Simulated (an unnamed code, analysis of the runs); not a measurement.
# From contact to tunnelling in a linear Ge chain, part 4 of 4

Aim: how does the conductance of a linear Ge chain fall as one bond is opened?

unnamed code; DFT PBE, plane waves, PAW; relaxation of a chain's period (the session's first sound run).

So far, transmission at the energy nearest the Fermi level, one spin: step 4 (the open system, stretch of the bond -0.2 Å) 2.93; step 8 (stretch of the bond 1.2 Å) 0.991; step 9 (stretch of the bond 1.8 Å) 0.288; step 11 (stretch of the bond 2.5 Å) 0.0594; step 12 (stretch of the bond 3.3 Å) 0.00960.

## Step 13: Transmission, stretch of the bond 4.2 Å

Level of this step: DFT PBE, plane waves, PAW; transmission of a junction in a chain (unnamed code).

The bond is now opened by 4.2 Å, the other bonds kept.

The cell differs from the one that the last finished run ended in (c 33.926 → 34.826 Å).

File input.yaml:

```yaml
crystal:
  lattice:
    - [7.5, 0.0, 0.0]
    - [0.0, 7.5, 0.0]
    - [0.0, 0.0, 34.8259060491]
  atoms:
    - { symbol: Ge, position: [0.5, 0.5, 0.0] }
    - { symbol: Ge, position: [0.5, 0.5, 0.067646163] }
    - { symbol: Ge, position: [0.5, 0.5, 0.135292327] }
    - { symbol: Ge, position: [0.5, 0.5, 0.20293849] }
    - { symbol: Ge, position: [0.5, 0.5, 0.270584653] }
    - { symbol: Ge, position: [0.5, 0.5, 0.338230816] }
    - { symbol: Ge, position: [0.5, 0.5, 0.526476857] }
    - { symbol: Ge, position: [0.5, 0.5, 0.59412302] }
    - { symbol: Ge, position: [0.5, 0.5, 0.661769184] }
    - { symbol: Ge, position: [0.5, 0.5, 0.729415347] }
    - { symbol: Ge, position: [0.5, 0.5, 0.79706151] }
    - { symbol: Ge, position: [0.5, 0.5, 0.864707673] }
    - { symbol: Ge, position: [0.5, 0.5, 0.932353837] }
kpoints:
  mp_grid: { grid: [1, 1, 4] }
scf:
  occupations: { method: fermi_dirac, width: 0.05 }
hamiltonian:
  xc: pbe
output:
  transmission:
    e_range: [-2, 2]
    de: 0.035
    kmesh: [1, 1]
    reduced_basis: true
    leads: [[12, 0]]
  dos: { projected: true, e_range: [-4, 3] }
  write_potential: true
  write_density: true
  volumetric_format: npy
```

Launch:

```bash
dft run input.yaml --threads 4 --pin off --max-ram 8192MiB --backend cpu --events-out ev --progress --plain --runs-dir out
```

Numbers of over 12 decimals in the logs are rounded to 6 here.

The program printed:

```text
[...]
Crystal: 13 atoms, lattice volume = 1958.957 Å³
Basis set: ecut = 420 eV, 38389 PW (Γ)
Bands: 110, of which v1, the nominal top of the filled ones, is band 91 counted from 1 (90 counted from 0)
Symmetry: 16 space group operations
[...]
k-points: 3 of 4
[...]
basis      : 497 plane waves across, 43 finite elements along
  points     : 1, standing for a mesh of 1 x 1
[...]
filled         : 62.2 meV under the level at which it is neutral
    channels       : 3.000000e0 a spin
[...]
junction   : crystal 0 to crystal 0, -1.88 to 30.59 Å
    transmission   : 1.253766e-3 a spin
[...]
conductance    : 1.7298e11 S/m² at 300 K (1.7304e11 on every other energy)
[...]
resistance     : 5.7787e0 Ω µm² beyond half of each lead's own
[key lines of the parts left out:]
SCF converged after 9 iterations
Free energy (F): -55814.013279 eV
Fermi energy:    -2.783570 eV
```

Elapsed: 23 s, on 4 threads of Intel Xeon Platinum 8488C (Sapphire Rapids), shared host; peak memory 3.3 GiB.

The transmission, one spin by energy, zero at the Fermi level:

```tsv
energy (eV)	transmission, one spin
-2.000	1.4e-4
-1.790	1.7e-4
-1.615	2.0e-4
-1.405	2.4e-4
-1.195	2.9e-4
-0.985	3.6e-4
-0.810	4.5e-4
-0.600	5.7e-4
-0.390	7.3e-4
-0.215	9.5e-4
-0.005	0.00125
0.205	0.00146
0.415	0.00173
0.590	0.00204
0.800	0.00254
1.010	0.00318
1.185	0.00385
1.395	0.00492
1.605	0.00640
1.815	0.00854
```

The conductance is 0.00126 G₀, with 3 channels a spin open in the lead. The conductance is 0.13 times that of the last run that gave one. The lead's Hamiltonian steps by 116.8 meV, which the program calls too much for a lead. The largest term of the program's error estimate is 21 %.

## Step 14: Side by side

Times are for 4 threads of Intel Xeon Platinum 8488C (Sapphire Rapids), shared host. The series side by side:

```tsv
no.	stretch of the bond (Å)	conductance at 300 K (G₀)	time	memory (GiB)
1	-0.2	2.927	23 s	3.0
2	0.3	2.816	24 s	3.0
3	0.7	2.074	23 s	3.0
4	1.2	0.9827	24 s	3.1
5	1.8	0.2859	25 s	3.1
6	2.5	0.05903	25 s	3.2
7	3.3	0.009580	24 s	3.3
8	4.2	0.001256	23 s	3.3
```

The runs together. Table of transmission by energy, zero at the Fermi level:

```tsv
energy (eV)	-0.2	0.3	1.2	1.8	3.3	4.2
-2.000	0.966	0.917	0.263	0.0673	0.00145	1.4e-4
-1.790	0.968	0.921	0.276	0.0730	0.00169	1.7e-4
-1.615	0.969	0.923	0.285	0.0778	0.00192	2.0e-4
-1.405	0.970	0.925	0.297	0.0838	0.00223	2.4e-4
-1.195	0.971	0.927	0.309	0.0905	0.00261	2.9e-4
-0.985	2.26	1.74	0.347	0.102	0.00312	3.6e-4
-0.810	2.71	2.34	0.434	0.122	0.00377	4.5e-4
-0.600	2.79	2.50	0.503	0.142	0.00460	5.7e-4
-0.390	2.88	2.67	0.610	0.171	0.00573	7.3e-4
-0.215	2.92	2.79	0.829	0.230	0.00746	9.5e-4
-0.075	2.93	2.82	0.977	0.280	0.00908	0.00117
-0.040	2.93	2.82	0.990	0.286	0.00937	0.00121
-0.005	2.93	2.82	0.991	0.288	0.00960	0.00125
0.205	2.91	2.78	0.879	0.264	0.0103	0.00146
0.415	2.89	2.73	0.785	0.247	0.0112	0.00173
0.590	2.88	2.70	0.765	0.249	0.0126	0.00204
0.800	2.87	2.69	0.773	0.261	0.0146	0.00254
1.010	2.87	2.68	0.780	0.273	0.0172	0.00318
1.185	2.86	2.67	0.777	0.281	0.0196	0.00385
1.395	2.85	2.66	0.776	0.293	0.0232	0.00492
1.605	2.85	2.65	0.793	0.311	0.0280	0.00640
1.815	2.85	2.67	0.835	0.338	0.0345	0.00854
```

## Step 15: The trend

This step: exponential fit of the tunnelling conductance (analysis of the runs above).

A straight line through the logarithm tests for exponential decay.

The conductance of the junction by stretch of one bond:

```tsv
stretch of one bond (Å)	conductance of the junction (G₀)
1.800	0.286
2.500	0.0590
3.300	0.00958
4.200	0.00126
```

Least-squares line through the logarithm of the conductance of the junction (ln values against stretch of one bond). The fit:

```tsv
slope	intercept	r.m.s. residual	points
-2.263	2.823	0.003124	4
```

By hand, from the two widest gaps: β = ln(0.00958 / 0.00126) / 0.9 Å = 2.26 per Å. With G ∝ exp(−2κd), κ = 1.129 Å⁻¹, and a flat barrier of ħ²κ²/2m = 3.81 eV·Å² × κ² = 4.85 eV would give it.

## Step 16: A repeat with changed settings

This step: DFT PBE, plane waves, PAW; transmission of a junction in a chain; changed: hamiltonian.pseudopotentials = {"kind": "paw", "source": "jth"}, crystal.symmetry = {"detect": false} (unnamed code).

The atoms of the transmission run (1.2 Å) are kept and the input is varied, to see whether the result depends on it.

input.yaml, the sections that differ from step 13:

```yaml
crystal:
  lattice:
    - [7.5, 0.0, 0.0]
    - [0.0, 7.5, 0.0]
    - [0.0, 0.0, 31.8259060491]
  atoms:
    - { symbol: Ge, position: [0.5, 0.5, 0.0] }
    - { symbol: Ge, position: [0.5, 0.5, 0.074022682] }
    - { symbol: Ge, position: [0.5, 0.5, 0.148045364] }
    - { symbol: Ge, position: [0.5, 0.5, 0.222068046] }
    - { symbol: Ge, position: [0.5, 0.5, 0.296090729] }
    - { symbol: Ge, position: [0.5, 0.5, 0.370113411] }
    - { symbol: Ge, position: [0.5, 0.5, 0.481841225] }
    - { symbol: Ge, position: [0.5, 0.5, 0.555863907] }
    - { symbol: Ge, position: [0.5, 0.5, 0.629886589] }
    - { symbol: Ge, position: [0.5, 0.5, 0.703909271] }
    - { symbol: Ge, position: [0.5, 0.5, 0.777931954] }
    - { symbol: Ge, position: [0.5, 0.5, 0.851954636] }
    - { symbol: Ge, position: [0.5, 0.5, 0.925977318] }
  symmetry: { detect: false }
hamiltonian:
  xc: pbe
  pseudopotentials: { kind: paw, source: jth }
# kpoints, scf, output: as in step 13
```

The program printed:

```text
Warning: <dir> the checks of this Ge dataset prove no rule for summing its radial tables, as where they were carried onto another mesh than they were made on, and Gregory's rule is taken, under which a leading mesh point left out moves its sums only by what lay on the interval it spanned. That does not make them correct, and they differ from Quantum ESPRESSO's on this file; a re-export a fraction of a mesh step off can move them. hamiltonian.pseudopotentials.radial_quadrature: simpson_from_first_knot sums it by `pw.x`'s rule; on a PAW file no value gives `pw.x`'s numbers. What more to know: hamiltonian.pseudopotentials.radial_quadrature, in the input reference
Engine: dft, x86_64-unknown-linux-gnu
Pseudopotentials: kind: paw
Pseudopotential: Ge, paw, valence charge 14, recommended cutoff 1080 eV (normal), Ge.paw
Functional definition: PBE
  parameter kappa = 0.804
  parameter beta = 0.066725
  exchange = pbe_x(kappa = kappa, mu = beta*pi^2/3)
  correlation = pbe_c(beta = beta)
Error: memory limit exceeded: the `transmission` phase of `transmission` needs 8.01 GiB against the run's memory maximum of 8.00 GiB; largest carriers: transmission 6.55 GiB, source scf state 0.73 GiB, source scf tables 0.37 GiB, unmodelled-tail allowance 0.36 GiB; the layers of output.transmission grow with the square of the cell's cross-section: a lower cutoff or a narrower output.transmission.e_range takes less, and so, most of all in a narrow cell, does a wider de; where no e_range is typed, a fill by count is planned with a gap of 40 thermal energies
with nothing else changed it takes a maximum of at least 8.01 GiB, with nothing to spare, and 8.81 GiB leaves up to a tenth: --max-ram 8.81GiB where that set the maximum, else more of the term that did, and with no share typed, where 8.81 GiB is over 0.88 of the host's memory or its container's limit, a share of 0.88 or more that holds the maximum too (--max-ram-frac F), where one does; The budget is ten elevenths of [...]
`transmission` follows the SCF: where the deck gives it k-points, a mesh or a band count of its own, those are what to reduce (not on a resume, whose deck is fixed)
```

Elapsed: 1.4 s, on 4 threads; peak memory 0.52 GiB.

The program refused the input before any cycle.

The program's message: “Error: memory limit exceeded: the `transmission` phase of `transmission` needs 8.01 GiB against the run's memory maximum of 8.00 GiB; largest carriers: transmission 6.55 GiB, source scf state 0.73 GiB …”

## Step 17: Summary of results

```yaml
conductance_bond_stretched_by_minus_0p2_a: 2.93 G₀
conductance_bond_stretched_by_0p3_a: 2.82 G₀
conductance_bond_stretched_by_0p7_a: 2.07 G₀
conductance_bond_stretched_by_1p2_a: 0.983 G₀
conductance_bond_stretched_by_1p8_a: 0.286 G₀
conductance_bond_stretched_by_2p5_a: 0.0590 G₀
conductance_bond_stretched_by_3p3_a: 0.00958 G₀
conductance_bond_stretched_by_4p2_a: 0.00126 G₀
mean_slope_of_ln_g_over_the_4_widest_gaps: 2.26 per Å, one decade in 1.02 Å
```

What this shows: The conductance falls from 2.93 G₀ to 0.00126 G₀ as the bond goes from -0.2 to 4.2 Å of stretch. If the last points tunnel through a flat barrier, the slope of 2.26 per Å, fitted over the 4 widest gaps, answers to an apparent barrier of 4.9 eV; this is no work function, since the chain's confinement and orbital character enter. The other bonds were kept at the relaxed length, so the jump to contact of a real chain is absent. Transport is coherent and elastic here: the atoms are frozen, so scattering by vibrations plays no part. In 7 runs the program finds the step of the lead's Hamiltonian too large, so longer leads may change the transmission. One term of the program's error estimate for a conductance, of a junction or of the perfect wire, reaches 21 % in this session. The lead's cell of one atom keeps the chain straight and evenly spaced; a zigzag or dimerised form may lie lower.

[Logs are printed without paths, hosts, clocks, repeated set-up lines and the standing remarks that a program may print on its own settings, such as how far it seeks lower states.]

[Hosts, paths, dates, database ids (printed as entryN), source tags and the programs' standing remarks are cut or masked in the printed files.]
